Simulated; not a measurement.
**1T-GeS2 monolayer in a perpendicular field**

What dipole does a perpendicular field induce in the 1T-GeS2 monolayer, and does the gap follow? A positive field points along +c.

Calculated with an electronic-structure code; plane-wave DFT, PBE-D3(BJ), built-in PAW.

### Step 1. The starting structure

The cell holds 3 atoms: 2 S and 1 Ge. Its edges and angles: a = 3.450 Å, b = 3.450 Å, c = 34.589 Å, α = 90.0°, β = 90.0°, γ = 120.0°. Vacuum lies along c.

### Step 2. Relaxing the slab

The starting cell is a guess, so the in-plane lattice and the atoms are relaxed first, with the slab cut off from its images along the normal.

input.yaml

```yaml
crystal:
  lattice:
    - [3.45, 0.0, 0.0]
    - [-1.725, 2.9877876431, 0.0]
    - [0.0, 0.0, 34.5888543835]
  atoms:
    - { symbol: S, position: [0.6666666667, 0.3333333333, 0.4741411733] }
    - { symbol: Ge, position: [0.0, 0.0, 0.5] }
    - { symbol: S, position: [0.3333333333, 0.6666666667, 0.5258588267] }
  periodic: [true, true, false]
kpoints:
  mp_grid: { grid: [12, 12, 1] }
hamiltonian:
  xc: pbe
  dispersion: d3bj
scf:
  occupations: { method: fermi_dirac, width: 0.05 }
  convergence: { dr2_threshold: 1.0e-09 }
relax:
  f_tol: 0.004
  max_steps: 90
  cell: {}
output:
  write_potential: true
  write_density: true
  volumetric_format: npy
```

Run with:

```bash
> dft run input.yaml --threads 2 --pin off --max-ram 3072MiB --backend cpu --events-out ev --progress --plain --runs-dir out
```

Numbers of over 12 decimals in the logs are rounded to 6 here.

What it wrote:

```text
Warning: relax.cell: scf.convergence.dr2_threshold = 1e-9 eV is looser than the 2.15862920333e-10 eV advised for a relaxation that steers and ends on the stress (1e-10 eV for each atom of the cell: 3, times the square of relax.cell.stress_2d_tol = 0.05 N/m over 11.8 Å (the atoms' height at the walk's start and 5 Å past either face), 4.241e-2 GPa, over a crystal's default 0.05). What an SCF threshold leaves in a stress goes as its square root, and in the free energy as the threshold itself, and one threshold admits the most on a small cell: [figures from the program's tests cut] Set scf.convergence.dr2_threshold to 2.15862920333e-10 eV or tighter. [rest of the remark cut]
Engine: dft, aarch64-unknown-linux-gnu
Pseudopotentials: kind: paw
Pseudopotential: S, paw, valence charge 6, recommended cutoff 420 eV (normal), S.paw
Pseudopotential: Ge, paw, valence charge 14, recommended cutoff 420 eV (normal), Ge.paw
Functional definition: PBE
  parameter kappa = 0.804
  parameter beta = 0.066725
  exchange = pbe_x(kappa = kappa, mu = beta*pi^2/3)
  correlation = pbe_c(beta = beta)
Crystal: 3 atoms, lattice volume = 356.537 Å³
Basis set: ecut = 420 eV, 6907 PW (Γ), exchange–correlation on 48×48×480 points (8 copies of the dense FFT grid, shifted against one another)
Bands: 17, of which v1, the nominal top of the filled ones, is band 13 counted from 1 (12 counted from 0)
Symmetry: 12 space group operations
Space group: P-3m1 (ITA 164), of the structure as read, at distance tolerance 7.1e-5 Å
k-points: 19 of 144
Non-local potential: S, projectors of the file, l = 0: 2, l = 1: 2, l = 2: 2
Non-local potential: Ge, projectors of the file, l = 0: 2, l = 1: 2, l = 2: 3, l = 3: 1
PAW form: soft (Blöchl's): semilocal exchange-correlation on the pseudo side does not see the compensation charge
PAW one-centre angular grid: S, 110 points (default); XC on 64 Gauss nodes
PAW one-centre angular grid: Ge, 590 points (default); XC on 64 Gauss nodes
Initial density: superposition of atomic densities (neutral atoms: chi_scale 0, normalization atom), corrected by the library's trained network
Initial wavefunctions: pseudopotential atomic-orbital guess
Functional: x = pbe(κ = 0.804, μ = 0.219515), c = pbe(β = 0.066725)
SCF iter   1: F=—  HF=-6097.164716 eV  |F-HF|=—  |Δ(HF+E_count)|=         —  Δρ=2.12e-3  dr2=1.16e-2  ethr=1.77e-3  ⟨swp⟩=13.7  Hψ=3094  notcnv=0
preconditioner: auto → Resta (q_TF=auto, 1.763 Å⁻¹)  ε∞=1.5  [insulator: Δε(μ)=1.251 eV  Ē_g=11.551 eV  σ=0.050 eV  W_gap=1.00  n_scr=18 (ndim 8)  ℏωp=7.9 eV  f_vac=0.828  D(μ)=0.00/eV (n_scr^D=0)  ε∞_Penn≈1.5  vacuum switching on, ρ_ref=9.7e-3 e/Å³]
SCF iter   2: F=—  HF=-6097.160533 eV  |F-HF|=—  |Δ(HF+E_count)|=   4.18e-3  Δρ=8.21e-4  dr2=1.62e-3  ethr=4.47e-5  ⟨swp⟩=3.6  Hψ=971  notcnv=0
SCF iter   3: F=—  HF=-6097.161307 eV  |F-HF|=—  |Δ(HF+E_count)|=   7.75e-4  Δρ=2.40e-4  dr2=2.30e-4  ethr=6.21e-6  ⟨swp⟩=3.9  Hψ=822  notcnv=0
SCF iter   4: F=—  HF=-6097.161492 eV  |F-HF|=—  |Δ(HF+E_count)|=   1.85e-4  Δρ=5.86e-5  dr2=7.79e-6  ethr=8.85e-7  ⟨swp⟩=3.2  Hψ=749  notcnv=0
SCF iter   5: F=—  HF=-6097.161490 eV  |F-HF|=—  |Δ(HF+E_count)|=   2.26e-6  Δρ=1.24e-5  dr2=4.60e-7  ethr=3.00e-8  ⟨swp⟩=3.7  Hψ=743  notcnv=0
SCF iter   6: F=—  HF=-6097.161472 eV  |F-HF|=—  |Δ(HF+E_count)|=   1.79e-5  Δρ=1.75e-6  dr2=6.28e-9  ethr=1.77e-9  ⟨swp⟩=2.9  Hψ=620  notcnv=0
SCF iter   7: F=-6097.161472 eV  HF=-6097.161472 eV  |F-HF|=1.61e-8  |Δ(HF+E_count)|=   1.45e-8  Δρ=5.18e-7  dr2=8.74e-10  ethr=3.85e-12  ⟨swp⟩=13.9  Hψ=2908  notcnv=0
SCF 1 converged in 7 iterations: F = -6097.161472 eV  dr2 = 8.74e-10
  greatest PAW one-centre occupation: 0.999 electrons in one spin orbital (limit 2), on the Ge atom at site 1 (counted from 0), in its partial waves of l = 2
relax step   1: F+E_penalty+E_count = -6097.16147235 eV  Δ(F+E_penalty+E_count) = +0.000e0 eV  max|allowed force component| = 6.278e0 eV/Å  Δτ_max = 0.0000 Å  P = +23.462 N/m  Ω = 356.537 Å³  fix = [c, alpha, beta]  reactions: c +0.000 N/m  (7 SCF iters, accepted)
Crystal: 3 atoms, lattice volume = 363.130 Å³
Basis set: ecut = 420 eV, 7093 PW (Γ), exchange–correlation on 48×48×480 points (8 copies of the dense FFT grid, shifted against one another)
Initial density: handed on by an earlier stage of this run
Initial wavefunctions: those handed on with the density
iter 1 solved again at ethr=7.46e-4 eV; its pass at ethr=3.10e-3 eV (dr2=1.94e-1 eV) is discarded
SCF iter   1: F=—  HF=-6099.335725 eV  |F-HF|=—  |Δ(HF+E_count)|=         —  Δρ=5.82e-3  dr2=1.92e-1  ethr=7.46e-4  ⟨swp⟩=2.0  Hψ=2903  notcnv=0
preconditioner: auto → Resta (q_TF=auto, 1.758 Å⁻¹)  ε∞=1.5  [insulator: Δε(μ)=1.235 eV  Ē_g=10.919 eV  σ=0.050 eV  W_gap=1.00  n_scr=18 (ndim 8)  ℏωp=7.8 eV  f_vac=0.818  D(μ)=0.00/eV (n_scr^D=0)  ε∞_Penn≈1.5  vacuum switching on, ρ_ref=8.6e-3 e/Å³]
SCF iter   2: F=—  HF=-6099.293411 eV  |F-HF|=—  |Δ(HF+E_count)|=   4.23e-2  Δρ=2.52e-3  dr2=1.43e-2  ethr=7.38e-4  ⟨swp⟩=3.5  Hψ=667  notcnv=0
SCF iter   3: F=—  HF=-6099.291812 eV  |F-HF|=—  |Δ(HF+E_count)|=   1.60e-3  Δρ=1.39e-3  dr2=2.81e-3  ethr=5.50e-5  ⟨swp⟩=2.6  Hψ=609  notcnv=0
SCF iter   4: F=—  HF=-6099.292102 eV  |F-HF|=—  |Δ(HF+E_count)|=   2.90e-4  Δρ=3.27e-4  dr2=1.94e-4  ethr=1.08e-5  ⟨swp⟩=2.8  Hψ=570  notcnv=0
SCF iter   5: F=—  HF=-6099.292081 eV  |F-HF|=—  |Δ(HF+E_count)|=   2.16e-5  Δρ=6.87e-5  dr2=1.12e-5  ethr=7.45e-7  ⟨swp⟩=2.1  Hψ=584  notcnv=0
SCF iter   6: F=—  HF=-6099.291954 eV  |F-HF|=—  |Δ(HF+E_count)|=   1.26e-4  Δρ=1.07e-5  dr2=6.11e-7  ethr=4.31e-8  ⟨swp⟩=3.8  Hψ=733  notcnv=0
SCF iter   7: F=—  HF=-6099.291931 eV  |F-HF|=—  |Δ(HF+E_count)|=   2.31e-5  Δρ=4.72e-6  dr2=8.85e-8  ethr=2.35e-9  ⟨swp⟩=2.7  Hψ=645  notcnv=0
SCF iter   8: F=—  HF=-6099.291931 eV  |F-HF|=—  |Δ(HF+E_count)|=   4.63e-8  Δρ=9.22e-7  dr2=2.13e-9  ethr=3.40e-10  ⟨swp⟩=3.2  Hψ=736  notcnv=0
SCF iter   9: F=-6099.291931 eV  HF=-6099.291931 eV  |F-HF|=5.60e-10  |Δ(HF+E_count)|=   1.00e-9  Δρ=1.27e-7  dr2=3.76e-11  ethr=3.85e-12  ⟨swp⟩=12.4  Hψ=2640  notcnv=0
SCF 2 converged in 9 iterations: F = -6099.291931 eV  dr2 = 3.76e-11
relax step   2: F+E_penalty+E_count = -6099.29193129 eV  Δ(F+E_penalty+E_count) = -2.130e0 eV  max|allowed force component| = 3.689e0 eV/Å  Δτ_max = 0.1954 Å  P = +8.014 N/m  Ω = 363.130 Å³  energy of the carried Pulay correction = -2.025e-4 eV  fix = [c, alpha, beta]  reactions: c +0.000 N/m  (9 SCF iters, accepted)
Crystal: 3 atoms, lattice volume = 360.161 Å³
Basis set: ecut = 420 eV, 7021 PW (Γ), exchange–correlation on 48×48×480 points (8 copies of the dense FFT grid, shifted against one another)
iter 1 solved again at ethr=4.40e-4 eV; its pass at ethr=3.10e-3 eV (dr2=1.14e-1 eV) is discarded
SCF iter   1: F=—  HF=-6100.277907 eV  |F-HF|=—  |Δ(HF+E_count)|=         —  Δρ=5.20e-3  dr2=9.27e-2  ethr=4.40e-4  ⟨swp⟩=2.2  Hψ=2811  notcnv=0
preconditioner: auto → Resta (q_TF=auto, 1.761 Å⁻¹)  ε∞=1.6  [insulator: Δε(μ)=1.087 eV  Ē_g=10.468 eV  σ=0.050 eV  W_gap=1.00  n_scr=18 (ndim 8)  ℏωp=7.8 eV  f_vac=0.808  D(μ)=0.00/eV (n_scr^D=0)  ε∞_Penn≈1.6  vacuum switching on, ρ_ref=7.9e-3 e/Å³]
SCF iter   2: F=—  HF=-6100.259639 eV  |F-HF|=—  |Δ(HF+E_count)|=   1.83e-2  Δρ=2.42e-3  dr2=1.38e-2  ethr=3.56e-4  ⟨swp⟩=3.3  Hψ=598  notcnv=0
SCF iter   3: F=—  HF=-6100.257990 eV  |F-HF|=—  |Δ(HF+E_count)|=   1.65e-3  Δρ=1.10e-3  dr2=2.88e-3  ethr=5.31e-5  ⟨swp⟩=2.5  Hψ=595  notcnv=0
SCF iter   4: F=—  HF=-6100.257832 eV  |F-HF|=—  |Δ(HF+E_count)|=   1.58e-4  Δρ=1.46e-4  dr2=6.21e-5  ethr=1.11e-5  ⟨swp⟩=2.8  Hψ=541  notcnv=0
SCF iter   5: F=—  HF=-6100.257855 eV  |F-HF|=—  |Δ(HF+E_count)|=   2.25e-5  Δρ=3.49e-5  dr2=3.49e-6  ethr=2.39e-7  ⟨swp⟩=3.4  Hψ=702  notcnv=0
SCF iter   6: F=—  HF=-6100.257856 eV  |F-HF|=—  |Δ(HF+E_count)|=   1.49e-6  Δρ=7.38e-6  dr2=1.33e-7  ethr=1.34e-8  ⟨swp⟩=2.9  Hψ=649  notcnv=0
SCF iter   7: F=—  HF=-6100.257835 eV  |F-HF|=—  |Δ(HF+E_count)|=   2.14e-5  Δρ=2.84e-6  dr2=1.48e-8  ethr=5.11e-10  ⟨swp⟩=3.4  Hψ=760  notcnv=0
SCF iter   8: F=-6100.257835 eV  HF=-6100.257835 eV  |F-HF|=1.25e-9  |Δ(HF+E_count)|=   2.92e-8  Δρ=4.62e-7  dr2=4.95e-10  ethr=3.85e-12  ⟨swp⟩=9.4  Hψ=2811  notcnv=0
SCF 3 converged in 8 iterations: F = -6100.257835 eV  dr2 = 4.95e-10
relax step   3: F+E_penalty+E_count = -6100.25783475 eV  Δ(F+E_penalty+E_count) = -9.659e-1 eV  max|allowed force component| = 1.314e0 eV/Å  Δτ_max = 0.1946 Å  P = +0.577 N/m  Ω = 360.161 Å³  energy of the carried Pulay correction = -1.118e-4 eV  fix = [c, alpha, beta]  reactions: c +0.000 N/m  (8 SCF iters, accepted)
[...]
relax step   4: F+E_penalty+E_count = -6100.37347547 eV  Δ(F+E_penalty+E_count) = -1.156e-1 eV  max|allowed force component| = 5.369e-1 eV/Å  Δτ_max = 0.1637 Å  P = +0.884 N/m  Ω = 340.465 Å³  energy of the carried Pulay correction = +5.098e-4 eV  fix = [c, alpha, beta]  reactions: c +0.000 N/m  (11 SCF iters, accepted)
[...]
relax step   5: F+E_penalty+E_count = -6100.40598628 eV  Δ(F+E_penalty+E_count) = -3.251e-2 eV  max|allowed force component| = 6.669e-2 eV/Å  Δτ_max = 0.0547 Å  P = +0.112 N/m  Ω = 348.904 Å³  energy of the carried Pulay correction = +2.392e-4 eV  fix = [c, alpha, beta]  reactions: c +0.000 N/m  (9 SCF iters, accepted)
[...]
relax step   6: F+E_penalty+E_count = -6100.40630999 eV  Δ(F+E_penalty+E_count) = -3.237e-4 eV  max|allowed force component| = 4.193e-3 eV/Å  Δτ_max = 0.0050 Å  P = -0.021 N/m  Ω = 349.136 Å³  energy of the carried Pulay correction = +2.319e-4 eV  fix = [c, alpha, beta]  reactions: c -0.000 N/m  (6 SCF iters, accepted)
[...]
relax step   7: F+E_penalty+E_count = -6100.40631537 eV  Δ(F+E_penalty+E_count) = -5.381e-6 eV  max|allowed force component| = 1.610e-5 eV/Å  Δτ_max = 0.0002 Å  P = -0.001 N/m  Ω = 349.049 Å³  energy of the carried Pulay correction = +2.346e-4 eV  fix = [c, alpha, beta]  reactions: c -0.000 N/m  (4 SCF iters, accepted)
Initial wavefunctions: pseudopotential atomic-orbital guess (no wavefunctions were taken with the density)
iter 1 solved again at ethr=1.04e-6 eV; its pass at ethr=3.10e-3 eV (dr2=2.69e-4 eV) is discarded
SCF iter   1: F=—  HF=-6100.406256 eV  |F-HF|=—  |Δ(HF+E_count)|=         —  Δρ=5.07e-6  dr2=3.10e-8  ethr=1.04e-6  ⟨swp⟩=4.9  Hψ=4046  notcnv=0
eigensolver tolerance schedule: the retry pair's looser diagonalisation over-reported the residual by 8669.24 of it (diagonalisation noise at an unbounded share of the residual, at the tolerance the schedule requests for it); recorded, not acted on — ethr = c·dr2/N_el stays at c = 1.0e-1
preconditioner: auto → Resta (q_TF=auto, 1.770 Å⁻¹)  ε∞=1.6  [insulator: Δε(μ)=0.726 eV  Ē_g=10.276 eV  σ=0.050 eV  W_gap=1.00  n_scr=18 (ndim 8)  ℏωp=8.0 eV  f_vac=0.804  D(μ)=0.00/eV (n_scr^D=0)  ε∞_Penn≈1.6  vacuum switching on, ρ_ref=7.7e-3 e/Å³]
SCF iter   2: F=—  HF=-6100.406171 eV  |F-HF|=—  |Δ(HF+E_count)|=   8.50e-5  Δρ=2.23e-6  dr2=4.82e-9  ethr=1.19e-10  ⟨swp⟩=5.0  Hψ=1184  notcnv=0
SCF iter   3: F=—  HF=-6100.406171 eV  |F-HF|=—  |Δ(HF+E_count)|=   2.97e-8  Δρ=2.69e-6  dr2=3.33e-8  ethr=3.85e-12  ⟨swp⟩=17.8  Hψ=3389  notcnv=0
SCF iter   4: F=—  HF=-6100.406171 eV  |F-HF|=—  |Δ(HF+E_count)|=   2.33e-8  Δρ=9.46e-7  dr2=1.34e-9  ethr=1.86e-11  ⟨swp⟩=2.1  Hψ=572  notcnv=0
SCF iter   5: F=-6100.406171 eV  HF=-6100.406171 eV  |F-HF|=3.37e-11  |Δ(HF+E_count)|=   1.70e-9  Δρ=2.36e-7  dr2=4.17e-10  ethr=3.85e-12  ⟨swp⟩=9.6  Hψ=2167  notcnv=0
SCF 8 converged in 5 iterations: F = -6100.406171 eV  dr2 = 4.17e-10
relax step   8: F+E_penalty+E_count = -6100.40617107 eV  Δ(F+E_penalty+E_count) = +1.443e-4 eV  max|allowed force component| = 4.776e-5 eV/Å  Δτ_max = 0.0000 Å  P = -0.007 N/m  Ω = 349.049 Å³  fix = [c, alpha, beta]  reactions: c -0.000 N/m  stress off target by 7.25e-3 N/m on what of the cell is left free  SCF on the basis re-selected at this cell (its energy is not comparable with the rows above)  (5 SCF iters)
basis re-selected at this cell: Δ(F+E_penalty+E_count) = +1.443e-4 eV, ΔP = -0.006 N/m vs the last step (what re-selecting the basis moved, of the pressure what is left beyond the Pulay correction that the steps carried, after the strain that the cell walked since its last selection, with what the two solves' SCF thresholds leave and, on support functions, any second-order correction that the steps lacked; it is no m [...]
SCF converged after 5 iterations
Free energy (F): -6100.406171 eV
Harris-Foulkes:  -6100.406171 eV  (|F-HF|=3.37e-11)
Internal energy: -6100.406124 eV  (E = F + TS)
E sigma→0 (E₀):  -6100.406147 eV
Entropy (-TS):   -0.000047 eV (-0.016 meV/atom)
Fermi energy:    -6.002901 eV
--- Per-component energies (eV) ---
  E_band       = -496.938351
  E_kinetic    = 324.677938
  E_local      = -47517.177350  (includes V_loc(G=0)·N_el)
  E_nonlocal   = 478.558798
  E_hartree    = 23391.560344
  E_xc         = -268.875762
  E_vxc        = -238.450007  (∫ρ·V_xc dr)
  E_paw        = -3223.433874  (= ΣΔE_a)
  E_vpaw       = -327.671077  (= ΣTr[D̂ρ^β])
  E_aug_tail   = 0.000341  (compensation charges beyond the density's cutoff)
  E_ewald      = 20714.986486
  E_disp       = -0.703045  (pairwise vdW)
  E_smearing   = -0.000047  (= −TS)
  E_closure    = -0.000000  (closes the sum)
  Σ components = -6100.406171   (vs F -6100.406171, Δ=0.00e0)
--- Forces (eV/Å), atoms counted from 1 ---
  atom   1  S     -0.00000000     0.00000000    -0.00004776
  atom   2  Ge     0.00000000     0.00000000     0.00000000
  atom   3  S      0.00000000    -0.00000000     0.00004776
  max |Σ_I F_I| component: 1.85e-17 eV/Å
--- 2D stress c σ (N/m, compression-positive) ---
       -0.007248      -0.000000      -0.000000
       -0.000000      -0.007248       0.000000
       -0.000000       0.000000      -0.000000
  P = ½ c Tr σ = -0.0072 N/m
--- Band table (eV; the first three rows and the last of 19) ---
  k-point 0: bands = [... 9 lower, -6.9254, -6.9254, -6.5734, -6.5734, -4.0283, -2.2914, -1.4721, -1.4721]
  k-point 1: bands = [... 9 lower, -7.6152, -7.2853, -6.9217, -6.4229, -3.6645, -1.9113, -1.4270, -1.2733]
  k-point 2: bands = [... 9 lower, -7.8477, -7.8178, -7.5093, -6.3948, -3.6722, -1.6331, -0.7950, -0.5789]
  k-point 18: bands = [... 9 lower, -10.8095, -10.4512, -7.4085, -7.4085, -4.2880, -0.3142, -0.3142, 0.8859]
  the weakly bound empty levels are not read free of the cell's end (no_gap_told)
--- Relaxed structure (7 steps of the walk, 7 accepted, 1 SCFs on fresh bases) ---
  F+E_penalty+E_count = -6100.40617107 eV   max|allowed force component| = 4.776e-5 eV/Å   (the final SCF, on the basis selected at the relaxed cell)
  cell:  # Å, volume = 349.0489 Å³
    - [3.413577, 0, 0]
    - [-1.706789, 2.956244, 0]
    - [0, 0, 34.5888543835]
  atoms:
    - { symbol: S, position: [0.666667, 0.333333, 0.459574] }
    - { symbol: Ge, position: [0, 0, 0.500000] }
    - { symbol: S, position: [0.333333, 0.666667, 0.540426] }
```

Run time: 32 s. Hardware: 2 threads of Arm Neoverse V1, shared host; peak memory 0.57 GiB.

The steps of the relaxation:

```tsv
step	energy less that of the first step (eV)	largest force component (eV/Å)	volume (Å³)
1	0.0000	6.2779	356.54
2	-2.1305	3.6894	363.13
3	-3.0964	1.3145	360.16
4	-3.2120	0.5369	340.46
5	-3.2445	0.0667	348.90
6	-3.2448	0.0042	349.14
7	-3.2448	0.0000	349.05
8*	-3.2447	0.0000	349.05
```

Relaxation steps marked * repeat the geometry before them on a plane-wave basis chosen anew for their cell, so energy and pressure can jump there.

Forces are held to the 12 operations that the run works with; a distortion that breaks them can't arise in this run.

```tsv
cell as run	before	after	change
a (Å)	3.450	3.414	-1.1 %
b (Å)	3.450	3.414	-1.1 %
```

The atoms that moved most (Å, along periodic axes as changes of fractional coordinates times the final cell, across vacuum about the mean position):

```tsv
atom	dx	dy	dz	length
S1	0.000	0.000	-0.504	0.504
S3	0.000	0.000	0.504	0.504
```

Final coordinates:

```cif
data_structure
_symmetry_space_group_name_H-M 'P 1'
_symmetry_Int_Tables_number 1
_cell_length_a 3.4136
_cell_length_b 3.4136
_cell_length_c 34.5889
_cell_angle_alpha 90.000
_cell_angle_beta 90.000
_cell_angle_gamma 120.000
_cell_volume 349.05
loop_
_atom_site_label
_atom_site_type_symbol
_atom_site_fract_x
_atom_site_fract_y
_atom_site_fract_z
_atom_site_occupancy
S1 S 0.66667 0.33333 0.45957 1
Ge2 Ge 0.00000 0.00000 0.50000 1
S3 S 0.33333 0.66667 0.54043 1
```

The lattice constant a goes from 3.450 to 3.414 Å.

(Continued in part 2 of 2.)

[Logs are printed without paths, hosts, clocks, repeated set-up lines and the standing remarks that a program may print on its own settings, such as how far it seeks lower states.]

[Hosts, paths, dates, database ids (printed as entryN), source tags and the programs' standing remarks are cut or masked in the printed files.]

[Maps of the electrostatic potential energy from the program leave out the sawtooth potential of an applied field or a dipole correction, so their vacuum need not be flat; planar profiles and work functions include it.]
